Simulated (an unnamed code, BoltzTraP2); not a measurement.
# LaCuS2 (invented, alpha-NaFeO2 type): band edges, effective masses and transport, part 4 of 4

How do electrons and holes move in LaCuS2 (invented, alpha-NaFeO2 type)? Find the band edges, their curvature and the transport coefficients against doping.

unnamed code; DFT PBE, scalar-relativistic, plane waves, PAW.

So far, hole density-of-states mass at 300 K (m_e): step 10 (Boltzmann transport at constant relaxation time) 4.5.

**11. BoltzTraP2**

A public code on the same bands checks the own sums.

This step: DFT PBE, scalar-relativistic, plane waves, PAW; rigid bands, constant relaxation time (BoltzTraP2 26.3.1).

Command:

```sh
$ btp2 -vv -n 2 interpolate -m 5 -e -0.1 -E 0.1 boltztrap.boltztrap
$ btp2 -vv -n 2 integrate interpolation.bt2 250:800:250
```

Numbers of over 12 decimals in the logs are rounded to 6 here.

Output:

```text
[... loader messages cut ...]
INFO    │ successfully loaded a VASP calculation
INFO    │ Fermi energy: 0.386649
INFO    │ Number of independent second-order linear response tensors: 2
INFO    │ Nvalence (before BANDANA) = 42.0
INFO    │ BANDANA output
INFO    │ 13 0.239735 0.300871 True
INFO    │ 14 0.256554 0.300871 True
INFO    │ 15 0.266266 0.308952 True
INFO    │ 16 0.300929 0.313292 True
INFO    │ 17 0.307096 0.318116 True
INFO    │ 18 0.311174 0.329094 True
INFO    │ 19 0.332218 0.356087 True
INFO    │ 20 0.332218 0.359061 True
INFO    │ 21 0.414235 0.445448 True
INFO    │ 22 0.433792 0.455141 True
INFO    │ 23 0.447132 0.458723 True
INFO    │ 24 0.449454 0.463804 True
INFO    │ 25 0.457517 0.464859 True
INFO    │ 26 0.460756 0.467017 True
INFO    │ 27 0.462416 0.475167 True
INFO    │ 28 0.471404 0.491371 True
INFO    │ 29 0.475155 0.510212 True
INFO    │ 30 0.477770 0.535597 True
INFO    │ Nvalence (after BANDANA chops off low and high lying bands) = 16.0
INFO    │ there are 580 irreducible k points in the input
INFO    │ 2900 irreducible k points have been requested
INFO    │ 12 unique rotations
INFO    │ 34800 total k points in the sphere
INFO    │ 3067 irreducible k points have been generated
INFO    │ the interpolation took 1.36 s
INFO    │ about to save the results to <dir>
INFO    │ saving the results took 0.272 s
INFO    │ successfully loaded a BT2 calculation
INFO    │ Fermi energy: 0.386649
INFO    │ sucessfully loaded interpolation.bt2
INFO    │ rebuilding the bands took 1.77 s
INFO    │ computing the DOS took 1.3 s
INFO    │ smoothing the DOS took 0.000716 s
INFO    │ Temperatures: [250. 500. 750.]
INFO    │ Fermi level from DFT: 0.386649
INFO    │ Refined Fermi level: 0.387058
INFO    │ Intrinsic chemical potential for each T: [0.3870583 0.3870583 0.3870583]
INFO    │ Chemical potentials: [0.26161023 0.26200596 0.2624017  0.26279743 0.26319317 0.2635889
INFO    │  ...
INFO    │ computing the FD moments took 0.222 s
INFO    │ trace output file: interpolation.trace
INFO    │ conductivity/seebeck output file: interpolation.condtens
INFO    │ Hall coefficient output file: interpolation.halltens
INFO    │ JSON output file: interpolation.btj
```

It took 9.3 s on 2 threads of Arm Neoverse V1, shared host; peak memory 0.93 GiB.

Resolved: 1.6 or more steps of the interpolation mesh to the thermal or Fermi wavevector, and some 400 points in the thermal shell; interpolated between the rows of .condtens and .halltens to the stated doping; y agrees with x. Transport, by row:

```
T (K)  doping (cm^-3, + holes)  mu - E_VBM (eV)  S x (uV/K)  S z (uV/K)  sigma/tau x (1/(Ω m s))  sigma/tau z (1/(Ω m s))  kappa_e/tau x (W/(m K s))  kappa_e/tau z (W/(m K s))  R_H xyz, B along z (cm³/C)  resolved by the mesh
  250                 -1.00e21            1.619       -78.4       -66.8                  2.14e19                  2.59e19                    1.33e14                    1.52e14                    -0.00379                   yes
  250                 -3.00e20            1.546        -126      -120.5                  6.85e18                  8.93e18                    3.83e13                    4.71e13                     -0.0166                   yes
  250                 -1.00e20            1.504      -199.2      -195.5                  2.35e18                  3.11e18                    1.20e13                    1.51e13                     -0.0523                   yes
  250                 -3.00e19            1.471        -295      -291.7                  7.10e17                  9.45e17                    3.48e12                    4.41e12                      -0.177                   yes
  250                 -1.00e19            1.445      -387.2        -384                  2.37e17                  3.16e17                    1.15e12                    1.46e12                      -0.534                   yes
  250                 -1.00e18            1.395      -584.4      -581.3                  2.37e16                  3.16e16                    1.14e11                    1.45e11                       -5.36                   yes
  250                  1.00e18             0.11       675.7       678.5                  3.72e16                  2.92e16                    2.00e11                    1.54e11                        3.78                   yes
  250                  1.00e19           0.0601       478.3       480.9                  3.71e17                  2.92e17                    2.01e12                    1.54e12                       0.377                   yes
  250                  3.00e19           0.0357       385.6       387.9                  1.11e18                  8.73e17                    6.00e12                    4.61e12                       0.126                   yes
  250                  1.00e20           0.0074       288.1       289.6                  3.64e18                  2.88e18                    1.97e13                    1.52e13                      0.0378                   yes
  250                  3.00e20          -0.0224       207.5       207.6                  1.06e19                  8.42e18                    5.72e13                    4.45e13                      0.0126                    no
  250                  1.00e21          -0.0654       132.9       131.5                  3.33e19                  2.65e19                    1.78e14                    1.39e14                      0.0038                   yes
  500                 -1.00e21            1.599      -145.7      -125.9                  2.11e19                  2.38e19                    2.34e14                    2.40e14                    -0.00361                   yes
  500                 -3.00e20            1.516      -220.4      -203.5                  6.56e18                  7.98e18                    7.32e13                    7.70e13                     -0.0142                   yes
  500                 -1.00e20            1.458      -304.3        -289                  2.22e18                  2.76e18                    2.43e13                    2.59e13                      -0.045                   yes
  500                 -3.00e19            1.402        -404      -389.3                  6.70e17                  8.37e17                    7.28e12                    7.76e12                      -0.153                   yes
  500                 -1.00e19            1.353      -497.5        -483                  2.24e17                  2.80e17                    2.42e12                    2.59e12                      -0.461                   yes
  500                 -1.00e18            1.253      -695.4      -680.9                  2.24e16                  2.80e16                    2.41e11                    2.58e11                       -4.62                   yes
  500                  1.00e18           0.2802       791.9       789.4                  3.09e16                  2.42e16                    2.68e11                    2.02e11                         3.9                   yes
  500                  1.00e19           0.1808       593.7       591.2                  3.09e17                  2.42e17                    2.69e12                    2.02e12                        0.39                   yes
  500                  3.00e19           0.1332       499.4       496.9                  9.24e17                  7.26e17                    8.04e12                    6.05e12                        0.13                   yes
  500                  1.00e20           0.0802         397       394.3                  3.07e18                  2.41e18                    2.66e13                    2.01e13                       0.039                   yes
  500                  3.00e20           0.0298       305.6       302.7                  9.07e18                  7.12e18                    7.84e13                    5.91e13                       0.013                   yes
  500                  1.00e21          -0.0318       211.2       207.7                  2.90e19                  2.26e19                    2.48e14                    1.87e14                      0.0039                   yes
  750                 -1.00e21            1.569      -189.5      -167.9                  2.00e19                  2.12e19                    2.69e14                    2.67e14                    -0.00347                   yes
  750                 -3.00e20            1.468      -279.5      -257.8                  6.20e18                  6.94e18                    8.69e13                    8.66e13                     -0.0127                   yes
  750                 -1.00e20             1.39      -369.1      -347.6                  2.09e18                  2.38e18                    2.96e13                    2.95e13                     -0.0396                   yes
  750                 -3.00e19            1.309      -470.9      -449.6                  6.29e17                  7.21e17                    8.93e12                    8.92e12                      -0.134                   yes
  750                 -1.00e19            1.238        -565      -543.8                  2.10e17                  2.41e17                    2.98e12                    2.98e12                      -0.402                   yes
  750                 -1.00e18            1.088        -763      -741.9                  2.10e16                  2.42e16                    3.00e11                    2.99e11                       -4.03                   yes
  750                  1.00e18           0.4738       845.3       841.2                  2.58e16                  1.99e16                    2.62e11                    1.97e11                        4.04                   yes
  750                  1.00e19           0.3249       647.1         643                  2.57e17                  1.99e17                    2.58e12                    1.92e12                       0.404                   yes
  750                  3.00e19           0.2537       552.5       548.4                  7.71e17                  5.96e17                    7.73e12                    5.75e12                       0.135                   yes
  750                  1.00e20           0.1752       449.2       445.1                  2.56e18                  1.98e18                    2.57e13                    1.91e13                      0.0404                   yes
  750                  3.00e20           0.1022       355.7       351.5                  7.61e18                  5.87e18                    7.61e13                    5.66e13                      0.0135                   yes
  750                  1.00e21           0.0176       255.5       251.2                  2.46e19                  1.89e19                    2.45e14                    1.82e14                     0.00403                   yes
```

**12. What came out**

```yaml
gap: 1.487 eV, indirect
valence_band_maximum: k = (0.25, 0.5, 0.75)
conduction_band_minimum: F
electron_masses_m: 0.7, 0.834, 2.44
electron_valleys: 3
hole_masses_m: 0.32, 1.44, 1.94
hole_valleys: 6
seebeck_coefficient_at_300_k_n_type_1e19_cm_minus3_x_y_z: -414, -414, -409 µV/K
seebeck_coefficient_at_300_k_p_type_1e19_cm_minus3_x_y_z: 512, 512, 510 µV/K
```

What this shows: LaCuS2 (invented, alpha-NaFeO2 type) has an indirect gap of 1.49 eV at this level, from k = (0.25, 0.5, 0.75) to F, with conductivity masses of 0.99 mₑ (from the curvature) for electrons and 0.69 mₑ for holes. The conduction valley is strongly anisotropic: its heaviest mass is 3.5 times its lightest. At 1e20 cm⁻³ and 300 K the power factor over τ is larger for holes, by a factor of 2.6; equal relaxation times are assumed, which favours heavy bands. At low doping and high temperature, carriers excited across this gap cut the Seebeck coefficient and raise the Lorenz number. Between 1e17 and 1e18 cm⁻³ the Seebeck coefficient of holes falls by 198 µV/K, the (k/e) ln 10 = 198 µV/K a decade of a non-degenerate gas. Semilocal functionals usually give gaps that are too small, and light masses that are too light along with them. Spin–orbit coupling is left out, which can shift and split bands of the heavier elements. The structure was built on a prototype and is not known to exist; its stability against other structures was not tested. A zone-centre mode is imaginary: this structure is unstable and would distort.

[Launcher and loader lines and one remark on files are left out of these logs.]

[Logs are printed without paths, hosts, clocks, repeated set-up lines and the standing remarks that a program may print on its own settings, such as how far it seeks lower states.]

[Hosts, paths, dates, database ids (printed as entryN), source tags and the programs' standing remarks are cut or masked in the printed files.]
